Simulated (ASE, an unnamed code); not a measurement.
**Rock-salt NbC, an end member of the NbC–TaC series (64 atoms) in motion**

How do the atoms of rock-salt NbC, an end member of the NbC–TaC series (64 atoms) move, and what local order do they keep?

Method: Kohn-Sham DFT, PBE, PAW (set soft_2), plane waves, in the unnamed code.

## 1. The starting structure

The cell holds 64 atoms: 32 Nb and 32 C. Cell: a = 8.940 Å, b = 8.940 Å, c = 8.940 Å, α = 90.0°, β = 90.0°, γ = 90.0°. It derives from NbC (rock-salt), repeated 2×2×2. Rock-salt NbC, 2 x 2 x 2 conventional cells, 0 of 32 Nb sites given to Ta at random (x = 0.000), lattice by Vegard's rule (a = 4.47 Å); every coordinate displaced by a Gaussian of 0.05 Å.

## 2. Dynamics at 300 K

A Nosé–Hoover thermostat steers the temperature while disturbing the dynamics little. The time step is 1.0 fs.

File input.yaml:

```yaml
crystal:
  lattice:
    - [8.94, 0.0, 0.0]
    - [0.0, 8.94, 0.0]
    - [0.0, 0.0, 8.94]
  atoms:
    - { symbol: Nb, position: [0.00079, 0.9917, 0.00206] }
    - { symbol: C, position: [0.2454, 0.00787, 0.0042] }
    - { symbol: Nb, position: [0.99612, 0.24707, 0.24269] }
    - { symbol: C, position: [0.2452, 0.25739, 0.24955] }
    [... 54 atom lines left out ...]
    - { symbol: Nb, position: [0.49934, 0.75722, 0.74668] }
    - { symbol: C, position: [0.74869, 0.75263, 0.75438] }
    - { symbol: Nb, position: [0.76076, 0.50755, 0.75688] }
    - { symbol: C, position: [0.50018, 0.49844, 0.75583] }
    - { symbol: Nb, position: [0.7574, 0.74431, 0.49249] }
    - { symbol: C, position: [0.49029, 0.75464, 0.49905] }
kpoints:
  mp_grid: { grid: [1, 1, 1] }
hamiltonian:
  xc: pbe
scf:
  occupations: { method: fermi_dirac, width: 0.025 }
output:
  forces: true
md:
  timestep: 1.0
  n_steps: 53
  ensemble: nvt_nose_hoover
  temperature: 300
  initial_velocities: maxwell_boltzmann
  seed: 9393
```

Launch:

```console
dft run input.yaml --threads 8 --pin off --max-ram 15872MiB --backend cpu --events-out ev --progress --plain --runs-dir out
```

The job ended after 89 s (8 threads of Arm Neoverse V2, shared host; peak memory 1.1 GiB; 11 min of CPU time).

The program notes that it switched symmetry off.

The trajectory, sampled:

```
time (fs)  T (K)  potential (meV/atom)  conserved (meV/atom)
      0.0    300                   0.0                  0.00
      4.0    296                   0.5                  0.01
      7.0    308                  -1.0                  0.00
     11.0    338                  -4.9                 -0.01
     14.0    359                  -7.5                 -0.02
     18.0    368                  -8.7                 -0.02
     21.0    359                  -7.7                 -0.01
     25.0    340                  -5.2                  0.00
     28.0    330                  -4.0                  0.00
     32.0    332                  -4.4                  0.00
     35.0    341                  -5.8                 -0.01
     39.0    352                  -7.3                 -0.01
     42.0    351                  -7.3                 -0.01
     46.0    334                  -5.4                 -0.01
     49.0    313                  -2.9                 -0.01
     53.0    283                   0.8                  0.00
```

Mean square displacement from the first frame to the last: Nb 0.018 Å², C 0.0091 Å².

Mean square displacement against time lag:

```
time lag (fs)   C (Å²)  Nb (Å²)
          1.0   7.5e-5   8.3e-6
          2.0   3.0e-4   3.3e-5
          3.0   6.7e-4   7.5e-5
          4.0  0.00119   1.3e-4
          5.0  0.00184   2.1e-4
          6.0  0.00263   3.0e-4
          7.0  0.00354   4.1e-4
          8.0  0.00456   5.4e-4
          9.0  0.00569   6.8e-4
         10.0  0.00691   8.4e-4
         11.0  0.00819  0.00102
         12.0  0.00954  0.00121
         14.0   0.0124  0.00165
         15.0   0.0138  0.00189
         16.0   0.0152  0.00214
         17.0   0.0166  0.00241
         18.0   0.0180  0.00270
         19.0   0.0193  0.00300
         20.0   0.0205  0.00331
         21.0   0.0217  0.00363
         22.0   0.0227  0.00397
         23.0   0.0237  0.00433
         24.0   0.0245  0.00469
         25.0   0.0252  0.00507
         27.0   0.0262  0.00585
```

Over the second half of 53 fs the temperature averages 331 K with swings of 19 K r.m.s. The conserved energy stays within 0.02 meV/atom. From first frame to last Nb has the largest mean square displacement, 0.018 Å² at the end; the farthest move is 0.26 Å. The run spans 0.05 ps, too short for its means to be equilibrium values.

## 3. Structure statistics late in the run

The g(r) is a mean over the second half; what follows it is taken at the last frame.

Density 7.80 g/cm³, 11.16 Å³ an atom.

Mean of 15 frames. Pair distribution functions g(r), in bins of 0.1 Å:

```
r (Å)  total    C-C   C-Nb  Nb-Nb
 1.95   0.00   0.00   0.00   0.00
 2.05   0.18   0.00   0.36   0.00
 2.15   3.36   0.00   6.71   0.00
 2.25   5.28   0.00  10.60   0.00
 2.35   1.77   0.00   3.53   0.00
 2.45   0.09   0.00   0.18   0.00
 2.55   0.00   0.00   0.00   0.00
 2.65   0.00   0.00   0.00   0.00
 2.75   0.00   0.00   0.00   0.00
 2.85   0.00   0.00   0.00   0.00
 2.95   0.11   0.22   0.00   0.20
 3.05   2.09   4.36   0.00   3.98
 3.15   5.51  10.60   0.00  11.50
 3.25   2.74   5.64   0.00   5.33
 3.35   0.23   0.55   0.00   0.36
 3.45   0.00   0.00   0.00   0.00
 3.55   0.00   0.00   0.00   0.00
 3.65   0.04   0.00   0.08   0.00
 3.75   0.79   0.00   1.59   0.00
 3.85   2.31   0.00   4.62   0.00
 3.95   1.43   0.00   2.85   0.00
 4.05   0.18   0.00   0.35   0.00
 4.15   0.00   0.00   0.00   0.00
 4.25   0.03   0.03   0.00   0.09
 4.35   0.49   0.75   0.00   1.22
 4.45   1.21   2.76   0.00   2.07
 4.55   0.82   1.67   0.00   1.61
 4.65   0.12   0.12   0.00   0.35
 4.75   0.04   0.00   0.09   0.00
 4.85   0.73   0.00   1.46   0.00
 4.95   3.73   0.00   7.46   0.00
 5.05   3.35   0.00   6.69   0.00
 5.15   0.67   0.00   1.34   0.00
 5.25   0.06   0.06   0.03   0.12
 5.35   1.16   2.26   0.00   2.40
 5.45   3.28   6.66   0.00   6.44
 5.55   2.36   4.82   0.00   4.63
 5.65   0.25   0.43   0.00   0.56
 5.75   0.02   0.00   0.00   0.08
 5.85   0.00   0.00   0.00   0.00
 5.95   0.00   0.00   0.00   0.00
 6.05   0.00   0.02   0.00   0.00
 6.15   0.11   0.30   0.00   0.14
 6.25   0.86   1.72   0.00   1.72
```

Bonds by pair of elements; cutoffs follow the first minimum of g(r), held within bounds set by covalent radii, and pairs that aren't listed don't count as bonded:

```
pair A-B  cutoff (Å)  bonds  mean length (Å)  spread (Å)  shortest (Å)  B about A  A about B
    C-Nb        2.81    192             2.24       0.073          2.04          6          6
```

How many atoms have how many bonded neighbours:

```
element  mean   6
      C     6  32
     Nb     6  32
```

Bond angles, per cent of each kind in bins of 5°:

```
angle (°)  C-Nb-C  Nb-C-Nb
    80–85     2.3      2.3
    85–90    40.0     39.4
    90–95    34.2     36.0
   95–100     3.5      2.3
  100–105     0.0      0.0
  105–110     0.0      0.0
  110–115     0.0      0.0
  115–120     0.0      0.0
  120–125     0.0      0.0
  125–130     0.0      0.0
  130–135     0.0      0.0
  135–140     0.0      0.0
  140–145     0.0      0.0
  145–150     0.0      0.0
  150–155     0.0      0.0
  155–160     0.0      0.0
  160–165     0.0      0.0
  165–170     0.2      0.0
  170–175     8.1      6.2
  175–180    11.7     13.8
```

Bond angles (no mean is given where the spread exceeds 20°):

```
  angle  count  mean (°)  spread (°)
 C-Nb-C    480         -           -
Nb-C-Nb    480         -           -
```

For some of the pairs, g(r) has its first main peak near 3.16 Å (C-C), 2.23 Å (C-Nb) and 3.16 Å (Nb-Nb). With the cutoffs above, all C atoms have 6 and all Nb atoms have 6 bonded neighbours.

## 4. Single point at the last frame

The last frame is solved again with fuller output, to read the electronic structure of a thermally displaced geometry.

File input.yaml:

```yaml
crystal:
  lattice:
    - [8.94, 0.0, 0.0]
    - [0.0, 8.94, 0.0]
    - [0.0, 0.0, 8.94]
  atoms:
    - { symbol: Nb, position: [0.012, 0.01008, 0.01158] }
    - { symbol: C, position: [0.25253, 0.99653, 0.01341] }
    - { symbol: Nb, position: [0.99809, 0.24696, 0.24821] }
    - { symbol: C, position: [0.25403, 0.25537, 0.24099] }
    [... 54 atom lines left out ...]
    - { symbol: Nb, position: [0.49894, 0.74776, 0.73991] }
    - { symbol: C, position: [0.74365, 0.75261, 0.7594] }
    - { symbol: Nb, position: [0.73959, 0.49939, 0.74869] }
    - { symbol: C, position: [0.49406, 0.5077, 0.759] }
    - { symbol: Nb, position: [0.75911, 0.74356, 0.49988] }
    - { symbol: C, position: [0.50185, 0.74535, 0.49916] }
kpoints:
  mp_grid: { grid: [2, 2, 2] }
hamiltonian:
  xc: pbe
scf:
  occupations: { method: fermi_dirac, width: 0.025 }
output:
  forces: true
  stress: true
  populations: true
  dos:
    method: { smearing: { sigma: 0.1 } }
    de: 0.1
    projected: { site_lists: { C: [C], Nb: [Nb] } }
  eigenvalues: true
  write_density: true
  write_potential: true
  volumetric_format: npy
  elf: true
```

Elapsed: 41 s, on 8 threads; peak memory 7.8 GiB; 5.3 min of CPU time.

The run gave:

- free energy: -153733.8970 eV
- free energy per atom: -2402.0921 eV/atom
- SCF cycles: 7
- pressure: 5.738 GPa
- r.m.s. force component: 0.6919 eV/Å
- longest force: 2.209 eV/Å
- Fermi energy: 18.54 eV
- levels partly filled by over 2 per cent: 20
- spilling of the projection: 0.00279

Length of the force by element:

```
element  coordination  atoms  mean length of the force (eV/Å)  spread  least  most
      C           all     32                             1.20   0.447  0.289  2.21
     Nb           all     32                            0.959   0.557  0.188  2.17
```

Löwdin charges by element (they lack the spilled electrons, 0.024 e an atom on average):

```
element  coordination  atoms  mean charge (e)  spread   least    most
      C           all     32           -0.647  0.0165  -0.678  -0.613
     Nb           all     32            0.695  0.0169   0.668   0.726
```

States in the cell by windows of 1 eV, zero at the Fermi level; the larger projections on atomic orbitals stand beside the total:

```
from (eV)  to (eV)  total  Nb d   C p  Nb s   C s
      -14      -13    0.2   0.0   0.0   0.2   0.1
      -13      -12    4.6   0.1   0.1   2.5   1.8
      -12      -11   27.2   8.1   0.3   4.1  13.9
      -11      -10   30.7   7.8   0.4   2.2  19.1
      -10       -9    1.3   0.0   0.0   0.0   1.1
       -9       -8    0.0   0.0   0.0   0.0   0.0
       -8       -7    1.0   0.4   0.4   0.2   0.0
       -7       -6   14.7   6.3   6.3   1.6   0.3
       -6       -5   29.5  12.1  13.9   2.3   0.6
       -5       -4   71.9  34.1  33.7   1.0   1.1
       -4       -3   58.4  28.7  27.4   0.3   0.7
       -3       -2    9.8   5.3   4.2   0.1   0.1
       -2       -1   11.4   5.2   5.8   0.0   0.0
       -1        0   27.9  17.0   9.7   0.2   0.4
        0        1   18.4  15.2   2.5   0.1   0.3
        1        2   44.8  34.0   8.7   0.5   0.8
```

The stored curve holds about 289 of the 544 electrons; the rest, give or take the few that broadening carries across the Fermi level, lie in deeper levels below its range.

The levels nearest the highest filled one (over half full), pooled over k-points and spins:

```
level less the highest filled one (eV)  occupation
                                -0.044        1.83
                               -0.0256        1.68
                               -0.0199        1.62
                                -0.018        1.59
                               -0.0078        1.45
                                     0        1.31
                                 0.022       0.883
                                0.0299       0.732
                                0.0373       0.601
                                0.0519       0.386
                                0.0699       0.209
                                0.0738       0.181
```

Mean Löwdin charges: C -0.65, Nb +0.69 e. Within 0.4 eV of the Fermi level the largest share is Nb d (62 % of the projected weight).

## 5. Outcome

| Item | Value |
| --- | --- |
| mean temperature, second half | 331.5 K |
| temperature swing, second half | 18.82 K |
| slope of the conserved energy against time, by least squares | -0.1521 meV/atom/ps |
| free energy per atom | -2402.0921 eV/atom |
| density | 7.803 g/cm³ |
| pressure | 5.738 GPa |
| r.m.s. force component | 0.6919 eV/Å |
| wall time of the 3 DFT runs, those left out included | 2.8 min |

What this shows: Over the second half of 53 fs the temperature averages 331 K with swings of 19 K r.m.s. The conserved energy stays within 0.02 meV/atom. The run spans 0.05 ps, too short for its means to be equilibrium values. With the cutoffs above, all C atoms have 6 and all Nb atoms have 6 bonded neighbours. 20 levels are partly filled, by over 2 % (on the run's k-points): no clear gap opens at this level.

What to keep in mind: The dynamics ran on a 1×1×1 mesh and the single point on 2×2×2, so their forces and energies differ by that too. The pressure of 5.7 GPa is that of one thermal frame at a volume set beforehand, without the kinetic term.

[Logs are printed without paths, hosts, clocks, repeated set-up lines and the standing remarks that a program may print on its own settings, such as how far it seeks lower states.]

[Hosts, paths, dates, database ids (printed as entryN), source tags and the programs' standing remarks are cut or masked in the printed files.]
